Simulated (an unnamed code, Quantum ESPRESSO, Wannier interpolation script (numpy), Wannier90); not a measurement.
# 1T MoBr2 monolayer in the unnamed code and in Quantum ESPRESSO with Wannier90, part 3 of 3

Aim: run one cell of 1T MoBr2 monolayer through two programs and see how far the Hall conductivities agree.

unnamed code, and Quantum ESPRESSO with Wannier90; PBE, plane waves, spinors with spin–orbit coupling; Wannier interpolation.

So far. Step 7 (Sums over the zone): On the meshes from coarse to fine the spin Hall component z:xy at 100 K reads 0.136, 0.144 and 0.146 (hbar/e) e²/h. The last step changes it by about 1 %, so at the Fermi energy the sum has settled for this model. Step 8 (SCF on spinors, Quantum ESPRESSO): The run ends ferromagnetic, in the typed pattern.

## 12. Sums over the zone

Level of this step: Wannier interpolation of PBE plane-wave DFT on spinors with spin-orbit coupling, PseudoDojo norm-conserving fully relativistic potentials; rigid bands, intrinsic parts; majority spin along the axis (Wannier interpolation script (numpy)).

The same sums are made on Wannier90's model.

A script takes Wannier90's subspace and gauge as they are, with no iterations of its own, and reads the exact spin matrices. Pairs of states closer than 0.02 eV are damped in the spin and orbital sums (the key broadening serves the optics alone). Meshes are rounded to multiples of the Wannier mesh, and the results are averaged over the point group, which imposes its zeros and equalities. The cell holds 16.2 Å along the normal, vacuum included. Logs give S/cm of that cell; tables and results give the sheet's conductance, and components with a current or field along the normal have no meaning. The axis is that of the majority spin, which the programs print as a positive magnetization.

berry.in

```
seed = w
model = wannier90
reduce_mesh = true
fermi_energy = 1.26721
temperature = 100
threads = 4
electrons = 20
moments = -0.000 -0.000 1.537  0.000 -0.000 0.016  0.000 -0.000 0.016
meshes = 52 52 1  108 108 1  164 164 1
outer_window = -16.41 18.63
frozen_window = -16.41 3.41
broadening = 0.05
plane = -0.5 -0.5 -0.0  1 0 0  0 1 0
plane_points = 61
node_window = 0.2
node_mesh = 14
```

On the command line:

```bash
$ python berry.py berry.in
```

The log of the run:

```text
Wannier interpolation of Berry-phase quantities

 bands 94, functions 28, k-points 16 (4 4 1), neighbours 8
 states in the outer window: 78 to 93; frozen: 25 to 27
 subspace: Omega_I = 34.4268 A^2 [...]; least singular value of the projections 2.27e-01; [...]; share on the trial orbitals 0.9692
 total spread 43.0933 A^2
   n      centre (A)                     spread (A^2)
   1    0.0000    0.0000    8.0800     3.1724
   2    0.0000    0.0000    8.0800     2.8899
   3    0.0000    0.0000    8.0800     1.3474
   4    0.0000    0.0000    8.0800     1.5726
   5    0.0000    0.0000    8.0800     1.4013
   6    0.0000    0.0000    8.0800     1.5145
[...]
sums are averaged over 12 operations of the point group (6 with time reversal)
 Fermi level of the model for 20 electrons at 100 K: 1.2767 eV (+9 meV from the typed one)
 model ready after 1 s

 anomalous Hall conductivity at the Fermi level (S/cm)
   mesh            T = 0: yz          zx          xy    |  T: yz          zx          xy       seconds   points summed
   52   52    1          0.0         0.0        66.5  |         0.0         0.0        71.4       0.9      2704
  108  108    1          0.0         0.0        74.3  |         0.0         0.0        73.0       0.5      1200
  164  164    1          0.0         0.0        66.9  |         0.0         0.0        72.0       0.9      2576
 mesh 52 52 1: spin Hall z:xy x:yz y:zx      29.3      -2.3      -1.8; orbital    -536.8    -109.4     472.1; Nernst   0.000   0.000   0.291
 mesh 108 108 1: spin Hall z:xy x:yz y:zx      30.0      -2.3      -1.8; orbital    -543.1    -109.4     480.3; Nernst   0.000   0.000   0.305
 mesh 164 164 1: spin Hall z:xy x:yz y:zx      29.6      -2.3      -1.8; orbital    -537.8    -109.4     474.7; Nernst   0.000   0.000   0.297
 largest part removed by the averaging on the shifted mesh 52 52 1 (noise of model and mesh): ahc 0, shc 0, ohc 4

 at the Fermi level, T = 100 K: states below 20.000, density of states 1.032 /eV a cell
 anomalous Nernst conductivity yz zx xy (A/(m K)):     0.000     0.000     0.297
 plasma energies xx yy zz (eV):    1.945    1.945    0.000
 spin moment of the model (muB):    0.000    0.000    1.994
 orbital moment about the atoms (muB):   0.0000   0.0000   0.0110
 spin Hall conductivity ((hbar/e) S/cm); rows current, columns field
   x        -1.1        0.0        0.0
             0.0        1.1       -2.3
             0.0        1.8        0.0
   y         0.0        1.1        2.3
             1.1        0.0        0.0
            -1.8        0.0        0.0
   z         0.0       29.6        0.0
           -29.6        0.0        0.0
             0.0        0.0        0.0
 orbital (atom-centred) Hall conductivity ((hbar/e) S/cm); rows current, columns field
   x      -135.7        0.0        0.0
             0.0      135.7     -109.4
             0.0     -474.7        0.0
   y         0.0      135.7      109.4
           135.7        0.0        0.0
           474.7        0.0        0.0
   z         0.0     -537.8        0.0
           537.8        0.0        0.0
             0.0        0.0        0.0
[...]
curvature map on 61 x 61 points: largest |Omega| x y z (A^2)        0.5        0.4       99.7

 touching points of neighbouring bands within 0.2 eV: 0 found (0 s; the search isn't exhaustive)
    k (fractional)              lower band  E-EF (eV)  Chern number

 done after 5 s
```

Wall time 5 s (4 threads of Arm Neoverse V2, shared host); peak memory 0.14 GiB; 12 s of CPU time.

The model follows the run's bands within 1.5 eV of the Fermi energy to 17 meV r.m.s. and 76 meV at worst, inside the 50 and 400 meV that were set as limits.

On the meshes from coarse to fine the Hall conductance at 100 K reads 0.298, 0.305 and 0.301 e²/h. The last step changes it by about 1 %, so at the Fermi energy the sum has settled for this model.

On the meshes from coarse to fine the spin Hall component z:xy at 100 K reads 0.122, 0.125 and 0.123 (hbar/e) e²/h. The value is small, and the last step changes it by about 0.002.

## 13. Side by side

Potentials: norm-conserving in the unnamed code, norm-conserving in Quantum ESPRESSO (the same PseudoDojo files). Cutoffs 870 and 925.2 eV, self-consistent meshes 7×7×1 and 7×7×1, smearing 0.05 and 0.05 eV.

```
                                              quantity  unnamed  Quantum ESPRESSO
                          Hall conductivity, xy (e²/h)    0.336             0.301
                        Nernst conductivity, xy (nA/K)    0.446              0.48
                spin Hall conductivity ((hbar/e) e²/h)    0.146             0.123
miss along the path near the Fermi energy, r.m.s. (eV)  0.01675            0.0174
```

The runs together. The anomalous Hall conductivity by shift of the Fermi energy, zero at the neutral filling:

```
shift of the Fermi energy (eV)  unnamed (e²/h)  Quantum ESPRESSO (e²/h)
                         -1.50         -0.876                   -0.698
                         -1.40         -0.208                   -0.245
                         -1.30          0.055                    0.061
                         -1.20          0.066                    0.068
                         -1.10         -0.007                   -0.017
                         -1.00         -0.005                   -0.017
                         -0.90          0.061                    0.049
                         -0.80           0.38                    0.522
                         -0.65          0.681                    0.653
                         -0.55          0.954                    0.896
                         -0.45         -0.026                   -0.049
                         -0.35         -0.019                   -0.014
                         -0.25         -0.174                    -0.18
                         -0.15          0.672                    0.609
                         -0.05          0.666                     0.69
                          0.00          0.336                      0.3
                          0.05          0.156                     0.12
                          0.15          -0.02                   -0.052
                          0.25          -0.12                   -0.143
                          0.35           -0.2                   -0.216
                          0.45         -0.219                    -0.23
                          0.55          0.002                    0.024
                          0.65         -0.644                   -0.646
                          0.80          -1.04                   -0.839
                          0.90         -0.027                    0.181
                          1.00         -0.277                    -0.51
                          1.10         -0.951                    -1.40
                          1.20          0.165                   -0.095
                          1.30          0.152                    0.145
                          1.40          0.289                    0.304
                          1.50          0.365                    0.458
```

## 14. By hand

The log gives 72.0 S/cm for a cell 16.16 Å high. A sheet's conductance is that value times the height: 72.0 S/cm × 16.16×10⁻⁸ cm = 1.164×10⁻⁵ S. One quantum is e²/h = 3.874×10⁻⁵ S, so the sheet carries 0.301 e²/h, whatever the vacuum.

## 15. What came out

```yaml
hall_conductivity_xy_dft: 0.336 e²/h
hall_conductivity_xy_quantum_espresso: 0.301 e²/h
spin_hall_conductivity_dft: 0.146 (hbar/e) e²/h
spin_hall_conductivity_quantum_espresso: 0.123 (hbar/e) e²/h
```

**Reading.** The Hall conductivities, 0.336 and 0.301, differ by 10 % of the larger. The spin Hall conductivities, 0.146 and 0.123, differ by 16 % of the larger, more than the last mesh step of either sum. The cause can lie in the models or in the self-consistent states themselves; these runs don't tell which. A shift of the Fermi energy by ±0.1 eV moves the largest component of the unnamed-code model between 0.05 and 1.25 e²/h, so doping, disorder or another functional can change it much. Over the scan the two curves (xy) lie furthest apart at a shift of 0.85 eV (-0.553 against -1.08), which is 37 % of the larger curve's peak; it is a single point of the scan and may be an artefact of the mesh. Both models are summed by one script on like meshes, so this tests the states and the Wannier functions, not the sum. The spin operators differ too: projected for the unnamed code, exact for Quantum ESPRESSO. The self-consistent runs give net moments of 1.99 and 1.99 μB a cell. In the results only the spin Hall component with the spin along the moments is given; where spin–orbit splittings are small, it also hangs on the damping of close pairs (0.02 eV here). Only the intrinsic part is computed; wherever there are carriers, scattering adds side-jump and skew parts of either sign. The typed magnetic state was kept; it was not shown to be the lowest, and a real sample may order otherwise. Without a Hubbard U, semilocal functionals describe the d shells of such compounds poorly.

[Logs and program files are shortened in this print: banners, set-up blocks, solver, clock and traceback lines can be left out without a mark of their own.]

[Logs are printed without paths, hosts, clocks, repeated set-up lines and the standing remarks that a program may print on its own settings, such as how far it seeks lower states.]

[Hosts, paths, dates, database ids (printed as entryN), source tags and the programs' standing remarks are cut or masked in the printed files.]

[Where a cell is said to come from a database of computed structures, the database is the Materials Project.]

[Lattice constants of own cells that a recipe calls measured were typed without a cited source.]

[This study's Quantum ESPRESSO runs used version 7.5.]
